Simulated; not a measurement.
# Simulated STM of Ir(100)-(2x1)-Ag surface alloy, part 3 of 4

What would an STM show on Ir(100)-(2x1)-Ag surface alloy at several biases?

Plane-wave DFT, PBE, built-in PAW (the session's first sound run).

So far, work function, upper face (eV): step 2 (relaxing the slab) 5.03; step 3 (images and spectra) 5.04.

### 4. Another functional: hamiltonian.xc = "r2scan"

This step: plane-wave DFT, r2SCAN, built-in PAW; Tersoff-Hamann images, but for the change named below.

The geometry is kept and the functional is r2SCAN; other changes against the main runs: but for the change named below files and cutoff 420 → 500.

Input file input.yaml:

```yaml
crystal:
  lattice:
    - [5.4305800795, 0.0, 0.0]
    - [0.0, 2.7152900398, 0.0]
    - [0.0, 0.0, 23.124]
  atoms:
    - { symbol: Ir, position: [0.25, 0.5, 0.3675834631] }
    - { symbol: Ir, position: [0.75, 0.5, 0.3675834631] }
    - { symbol: Ir, position: [0.0, 0.0, 0.4506140806] }
    - { symbol: Ir, position: [0.5, 0.0, 0.4506140806] }
    - { symbol: Ir, position: [0.2512475968, 0.5, 0.5344422485] }
    - { symbol: Ir, position: [0.7487524032, 0.5, 0.5344422485] }
    - { symbol: Ir, position: [0.0, 0.0, 0.6124797755] }
    - { symbol: Ag, position: [0.5, 0.0, 0.6321197545] }
kpoints:
  mp_grid: { grid: [12, 22, 1] }
hamiltonian:
  xc: r2scan
scf:
  occupations: { method: fermi_dirac, width: 0.05 }
  convergence: { dr2_threshold: 1.0e-09 }
  n_extra_bands: 18
efield:
  axis: 3
  dipole_correction: true
  ramp_position: 0.97
  ramp_width: 0.06
output:
  band_densities: [{ e_range: [-0.7, 0] }, { e_range: [0, 0.7] }]
  write_potential: true
  write_density: true
  volumetric_format: npy
```

Started as:

```bash
> dft run input.yaml --threads 4 --pin off --max-ram 6144MiB --backend cpu --events-out ev --progress --plain --runs-dir out
```

Numbers of over 12 decimals in the logs are rounded to 6 here.

Log:

```text
[...]
Crystal: 8 atoms, lattice volume = 340.977 Å³
Basis set: ecut = 500 eV, 8563 PW (Γ), exchange–correlation on 160×80×720 points (64 copies of the dense FFT grid, shifted against one another)
Bands: 87, of which v1, the nominal top of the filled ones, is band 69 counted from 1 (68 counted from 0)
Symmetry: 4 space group operations
[...]
k-points: 84 of 264
[...]
SCF iter   1: F=—  HF=-91239.216674 eV  |F-HF|=—  |Δ(HF+E_count)|=         —  Δρ=1.04e-2  dr2=1.89e0  dr2_τ=2.36e-1  ethr=1.77e-3  p=0.058 e·Å  D=3.07e-2 V/Å  ΔV_dip=-0.71 eV  dr2_dipole=3.97e-1  V_vac-E_F(+/−)=4.92/5.63 eV  ⟨swp⟩=7.9  Hψ=31433  notcnv=0  defer=305
[...]
SCF iter  16: F=-91239.351033 eV  HF=-91239.351033 eV  |F-HF|=4.07e-10  |Δ(HF+E_count)|=    0.00e0  Δρ=1.11e-7  dr2=7.46e-11  dr2_τ=7.79e-12  ethr=1.00e-12  p=0.045 e·Å  D=2.37e-2 V/Å  ΔV_dip=-0.55 eV  dr2_dipole=1.97e-14  V_vac-E_F(+/−)=5.05/5.60 eV  ⟨swp⟩=1.8  Hψ=17094  notcnv=0
SCF 1 converged in 16 iterations: F = -91239.351033 eV  dr2 = 7.46e-11
[...]
SCF converged after 16 iterations
Free energy (F): -91239.351033 eV
[...]
Internal energy: -91239.269513 eV  (E = F + TS)
E sigma→0 (E₀):  -91239.310273 eV
Entropy (-TS):   -0.081519 eV (-10.190 meV/atom)
Fermi energy:    4.702408 eV
Dipole field:    D = 0.023742 V/Å  (p = 0.044738 e·Å, saw-weighted, corrected)
Work function:   Φ+ = 5.0481 eV   Φ− = 5.5971 eV
[...]
--- Band table (eV; the first three rows and the last of 84) ---
  k-point 0: bands = [... 65 lower, 4.0319, 4.1648, 4.6445, 4.7338, 4.7586, 5.1710, 5.3013, 5.5685, ... 14 higher]
  k-point 1: bands = [... 65 lower, 4.0025, 4.2229, 4.4490, 4.7708, 4.8260, 5.0811, 5.3702, 5.3783, ... 14 higher]
  k-point 2: bands = [... 65 lower, 3.7978, 4.2709, 4.3462, 4.5705, 4.8181, 4.8789, 5.0619, 5.4268, ... 14 higher]
  k-point 83: bands = [... 65 lower, 4.6891, 4.7435, 4.9023, 5.4955, 5.5426, 5.7577, 5.9504, 7.8634, ... 14 higher]
--- Band densities, each state counted as filled ---
  window                                       electrons  max residual (eV)  cut levels
  e_range: [-0.7, 0]                            7.257576             3.4e-6           0
  e_range: [0, 0.7]                             5.575758             4.9e-4           0
```

It took 3.1 min on 4 threads of Intel Xeon Platinum 8259CL at 2.50GHz (Skylake/Cascade Lake), shared host; peak memory 3.8 GiB.

Numbers from this step:

- energy at zero smearing: -91239.3103 eV
- work function, upper face: 5.048 eV
- work function, lower face: 5.597 eV
- dipole along the normal: 0.04474 e·Å
- decay constant at -0.7 V: 1.252 Å⁻¹
- decay constant at +0.7 V: 1.174 Å⁻¹
- step between the vacuum levels: -0.5490 eV

Tip height over the top atom over a1 and a2. Constant current at the density 5.849e-05 e/Å^3, sample bias -0.7 V.

Ten even steps from '_' (3.45 Å) to '@' (3.56 Å):
```
@@@@%%##++--::::::::::::::::::--++##%%@@
@@@@%%**++--::::....::....::::--++**%%@@
@@@@%%**++--::..............::--++**%%@@
@@@@%%**==--::..............::--==**%%@@
@@%%##**==--..................--==**##%%
%%%%##**==::..______________..::==**##%%
%%%%##++==::..______________..::==++##%%
%%%%##++--::..______________..::--++##%%
%%%%##++--::..______________..::--++##%%
%%%%##++--::__________________::--++##%%
%%%%##++--::..______________..::--++##%%
%%%%##++--::..______________..::--++##%%
%%%%##++==::..______________..::==++##%%
%%%%##**==::..______________..::==**##%%
@@%%##**==--..................--==**##%%
@@@@%%**==--::..............::--==**%%@@
@@@@%%**++--::..............::--++**%%@@
@@@@%%**++--::::....::....::::--++**%%@@
@@@@%%##++--::::::::::::::::::--++##%%@@
@@@@%%##++--::::::::::::::::::--++##%%@@
```
Columns: a1 from 0 to 0.95; rows upwards: a2 from 0 to 0.95.

Tip height over the top atom over a1 and a2. Constant current at the density 5.856e-05 e/Å^3, sample bias +0.7 V.

Ten even steps from '0' (3.42 Å) to '9' (3.58 Å):
```
22223467899987643222
12223467899987643222
11223457899987543221
11123457899987543211
11112356789876532111
00112356788876532110
00012346788876432100
00011345778775431100
00001345778775431000
00001245678765421000
00001345778775431000
00011345778775431100
00012346788876432100
00112356788876532110
11112356789876532111
11123457899987543211
11223457899987543221
12223467899987643222
22223467899987643222
22223567899987653222
```
Columns: a1 from 0 to 0.95; rows upwards: a2 from 0 to 0.95.

The work function comes to 5.05 eV, +0.01 eV from the first level.

### 5. Another functional: hamiltonian.xc = "rpbe"

This step: plane-wave DFT, RPBE, built-in PAW; Tersoff-Hamann images, but for the change named below.

The geometry is kept and the functional is RPBE; other changes against the main runs: but for the change named below files.

input.yaml: that of step 4 with these lines changed.

```diff
@@ -17,3 +17,3 @@
 hamiltonian:
-  xc: r2scan
+  xc: rpbe
 scf:
```

Log:

```text
[...]
Crystal: 8 atoms, lattice volume = 340.977 Å³
Basis set: ecut = 420 eV, 6703 PW (Γ)
Bands: 87, of which v1, the nominal top of the filled ones, is band 69 counted from 1 (68 counted from 0)
Symmetry: 4 space group operations
[...]
k-points: 84 of 264
[...]
SCF iter   1: F=—  HF=-91235.130479 eV  |F-HF|=—  |Δ(HF+E_count)|=         —  Δρ=8.93e-3  dr2=2.30e0  ethr=1.77e-3  p=0.058 e·Å  D=3.07e-2 V/Å  ΔV_dip=-0.71 eV  dr2_dipole=5.40e-1  V_vac-E_F(+/−)=4.53/5.24 eV  ⟨swp⟩=7.8  Hψ=31343  notcnv=0  defer=285
[...]
SCF iter  11: F=-91235.082518 eV  HF=-91235.082518 eV  |F-HF|=2.88e-9  |Δ(HF+E_count)|=   6.98e-9  Δρ=3.51e-7  dr2=5.39e-10  ethr=1.00e-12  p=0.042 e·Å  D=2.21e-2 V/Å  ΔV_dip=-0.51 eV  dr2_dipole=2.55e-13  V_vac-E_F(+/−)=4.85/5.37 eV  ⟨swp⟩=14.8  Hψ=26589  notcnv=0
SCF 1 converged in 11 iterations: F = -91235.082518 eV  dr2 = 5.39e-10
[...]
SCF converged after 11 iterations
Free energy (F): -91235.082518 eV
[...]
Internal energy: -91234.996177 eV  (E = F + TS)
E sigma→0 (E₀):  -91235.039348 eV
Entropy (-TS):   -0.086341 eV (-10.793 meV/atom)
Fermi energy:    4.955767 eV
Dipole field:    D = 0.022100 V/Å  (p = 0.041644 e·Å, saw-weighted, corrected)
Work function:   Φ+ = 4.8543 eV   Φ− = 5.3654 eV
[...]
--- Band table (eV; the first three rows and the last of 84) ---
  k-point 0: bands = [... 65 lower, 4.3441, 4.3911, 4.8808, 4.9737, 4.9938, 5.4239, 5.5134, 5.7496, ... 14 higher]
  k-point 1: bands = [... 65 lower, 4.2496, 4.5022, 4.6907, 5.0158, 5.0727, 5.3326, 5.5629, 5.5725, ... 14 higher]
  k-point 2: bands = [... 65 lower, 4.0602, 4.5348, 4.6219, 4.8220, 5.0518, 5.1386, 5.2832, 5.6411, ... 14 higher]
  k-point 83: bands = [... 65 lower, 4.9631, 5.0050, 5.1633, 5.7024, 5.7509, 5.9441, 6.1434, 7.9514, ... 14 higher]
--- Band densities, each state counted as filled ---
  window                                       electrons  max residual (eV)  cut levels
  e_range: [-0.7, 0]                            7.424242             5.5e-6           0
  e_range: [0, 0.7]                             5.977273             4.4e-4           0
```

Elapsed: 72 s, on 4 threads; peak memory 2.7 GiB; 4.7 min of CPU time.

Numbers from this step:

```yaml
energy_at_zero_smearing: -91235.0393 eV
work_function_upper_face: 4.854 eV
work_function_lower_face: 5.365 eV
dipole_along_the_normal: 0.04164 e·Å
decay_constant_at_minus_0p7_v: 1.196 Å⁻¹
decay_constant_at_plus_0p7_v: 1.120 Å⁻¹
step_between_the_vacuum_levels: -0.5110 eV
```

Tip height over the top atom over a1 and a2. Constant current at the density 7.147e-05 e/Å^3, sample bias -0.7 V.

Ten even steps from '_' (3.45 Å) to '@' (3.56 Å):
```
@@@@%%##++--::::::::::::::::::--++##%%@@
@@@@%%**++--::::::::::::::::::--++**%%@@
@@@@%%**==--::....::::::....::--==**%%@@
@@@@##**==--::..............::--==**##@@
@@%%##**==::..................::==**##%%
%%%%##++==::..______..______..::==++##%%
%%%%##++--::..______________..::--++##%%
%%%%**++--..__________________..--++**%%
%%##**++--..__________________..--++**##
%%##**++--..__________________..--++**##
%%##**++--..__________________..--++**##
%%%%**++--..__________________..--++**%%
%%%%##++--::..______________..::--++##%%
%%%%##++==::..______..______..::==++##%%
@@%%##**==::..................::==**##%%
@@@@##**==--::..............::--==**##@@
@@@@%%**==--::....::::::....::--==**%%@@
@@@@%%**++--::::::::::::::::::--++**%%@@
@@@@%%##++--::::::::::::::::::--++##%%@@
@@@@%%##++--::::::::::::::::::--++##%%@@
```
Columns: a1 from 0 to 0.95; rows upwards: a2 from 0 to 0.95.

Tip height over the top atom over a1 and a2. Constant current at the density 7.457e-05 e/Å^3, sample bias +0.7 V.

Values in Å, 12 rows by 16 columns, each cell a mean:
```
3.45 3.45 3.46 3.48 3.51 3.54 3.57 3.59 3.59 3.58 3.56 3.53 3.50 3.47 3.46 3.45
3.44 3.45 3.46 3.47 3.50 3.53 3.56 3.58 3.59 3.58 3.56 3.53 3.49 3.47 3.45 3.45
3.44 3.44 3.45 3.46 3.49 3.52 3.55 3.57 3.58 3.57 3.55 3.52 3.48 3.46 3.44 3.44
3.42 3.43 3.44 3.45 3.48 3.51 3.54 3.57 3.57 3.56 3.54 3.51 3.47 3.45 3.43 3.43
3.42 3.42 3.43 3.44 3.47 3.51 3.54 3.56 3.57 3.56 3.53 3.50 3.46 3.44 3.43 3.42
3.41 3.42 3.42 3.44 3.47 3.50 3.53 3.55 3.56 3.55 3.53 3.50 3.46 3.44 3.42 3.41
3.41 3.42 3.43 3.44 3.47 3.51 3.53 3.56 3.56 3.55 3.53 3.50 3.46 3.44 3.42 3.42
3.42 3.42 3.43 3.45 3.48 3.51 3.54 3.56 3.57 3.56 3.54 3.51 3.47 3.44 3.43 3.42
3.43 3.43 3.44 3.46 3.49 3.52 3.55 3.57 3.58 3.57 3.54 3.51 3.48 3.45 3.44 3.43
3.44 3.44 3.45 3.47 3.50 3.53 3.56 3.58 3.59 3.58 3.55 3.52 3.49 3.46 3.45 3.44
3.45 3.45 3.46 3.47 3.50 3.54 3.56 3.59 3.59 3.58 3.56 3.53 3.50 3.47 3.46 3.45
3.45 3.46 3.46 3.48 3.51 3.54 3.57 3.59 3.60 3.59 3.56 3.53 3.50 3.48 3.46 3.45
```
Columns: a1 from 0 to 0.95; rows upwards: a2 from 0 to 0.95.

The work function comes to 4.85 eV, -0.18 eV from the first level.

### 6. A changed input

This step: plane-wave DFT, PBE, built-in PAW; Tersoff-Hamann images.

A run with a changed input: it repeats the earlier run that gave the images with kpoints.mp_grid.grid from [12, 22, 1] to [3, 6, 1]; its output block differs too.

input.yaml: that of step 5 with these lines changed.

```diff
@@ -15,5 +15,5 @@
 kpoints:
-  mp_grid: { grid: [12, 22, 1] }
+  mp_grid: { grid: [3, 6, 1] }
 hamiltonian:
-  xc: rpbe
+  xc: pbe
 scf:
```

Log:

```text
[...]
Crystal: 8 atoms, lattice volume = 340.977 Å³
Basis set: ecut = 420 eV, 6703 PW (Γ)
Bands: 87, of which v1, the nominal top of the filled ones, is band 69 counted from 1 (68 counted from 0)
Symmetry: 4 space group operations
[...]
k-points: 8 of 18
[...]
SCF iter   1: F=—  HF=-91132.448334 eV  |F-HF|=—  |Δ(HF+E_count)|=         —  Δρ=1.16e-2  dr2=4.77e0  ethr=1.77e-3  p=0.058 e·Å  D=3.07e-2 V/Å  ΔV_dip=-0.71 eV  dr2_dipole=1.38e0  V_vac-E_F(+/−)=4.65/5.36 eV  ⟨swp⟩=7.9  Hψ=2964  notcnv=0  defer=30
[...]
SCF iter  13: F=-91132.350632 eV  HF=-91132.350632 eV  |F-HF|=8.73e-11  |Δ(HF+E_count)|=   1.78e-9  Δρ=2.05e-7  dr2=2.20e-10  ethr=1.00e-12  p=0.040 e·Å  D=2.10e-2 V/Å  ΔV_dip=-0.49 eV  dr2_dipole=4.05e-12  V_vac-E_F(+/−)=5.13/5.62 eV  ⟨swp⟩=15.2  Hψ=2401  notcnv=0
SCF 1 converged in 13 iterations: F = -91132.350632 eV  dr2 = 2.20e-10
[...]
SCF converged after 13 iterations
Free energy (F): -91132.350632 eV
[...]
Internal energy: -91132.221192 eV  (E = F + TS)
E sigma→0 (E₀):  -91132.285912 eV
Entropy (-TS):   -0.129440 eV (-16.180 meV/atom)
Fermi energy:    4.732269 eV
Dipole field:    D = 0.021046 V/Å  (p = 0.039657 e·Å, saw-weighted, corrected)
Work function:   Φ+ = 5.1284 eV   Φ− = 5.6151 eV
[...]
--- Band table (eV; the first three rows and the last of 8) ---
  k-point 0: bands = [... 65 lower, 4.1916, 4.2116, 4.6812, 4.7939, 4.8293, 5.2830, 5.3320, 5.5805, ... 14 higher]
  k-point 1: bands = [... 65 lower, 3.7207, 4.3419, 4.4114, 4.6215, 4.6237, 4.8330, 5.1809, 5.4436, ... 14 higher]
  k-point 2: bands = [... 65 lower, 4.3784, 4.7301, 4.7702, 4.8360, 5.1451, 5.4621, 5.6116, 5.6845, ... 14 higher]
  k-point 7: bands = [... 65 lower, 4.6639, 4.9365, 5.1150, 5.4975, 5.6273, 5.6612, 6.0825, 7.7011, ... 14 higher]
--- Band densities, each state counted as filled ---
  window                                       electrons  max residual (eV)  cut levels
  e_range: [-0.7, 0]                            8.666667             2.9e-6           0
  e_range: [0, 0.7]                             4.666667             2.3e-4           0
```

Wall time 7.8 s (4 threads); peak memory 1 GiB.

| quantity | this run | earlier run | difference |
| --- | --- | --- | --- |
| work function, upper face (eV) | 5.128 | 5.037 | 0.092 |
| work function, lower face (eV) | 5.615 | 5.522 | 0.093 |
| dipole along the normal (e·Å) | 0.03966 | 0.03959 | 6.7e-5 |
| decay constant at -0.7 V (Å⁻¹) | 1.230 | 1.218 | 0.012 |
| corrugation at -0.7 V, setpoint from 3.5 Å (Å) | 0.1019 | 0.1011 | 7.6e-4 |
| decay constant at +0.7 V (Å⁻¹) | 1.131 | 1.154 | -0.023 |
| corrugation at +0.7 V, setpoint from 3.5 Å (Å) | 0.08979 | 0.1798 | -0.090 |

What moves beyond 0.01 in its unit (for the dipole 0.5 % and 5e-5 e·Å, for corrugations under 0.1 Å a tenth of their size): work function, lower face (+0.0926 eV), work function, upper face (+0.0918 eV), corrugation at +0.7 V, setpoint from 3.5 Å (-0.09 Å), decay constant at +0.7 V (-0.0229 Å⁻¹) and decay constant at -0.7 V (+0.0121 Å⁻¹).

The change shows in the results, which are not taken further.

[end of part 3 of 4]

[Logs are printed without paths, hosts, clocks, repeated set-up lines and the standing remarks that a program may print on its own settings, such as how far it seeks lower states.]

[Hosts, paths, dates, database ids (printed as entryN), source tags and the programs' standing remarks are cut or masked in the printed files.]
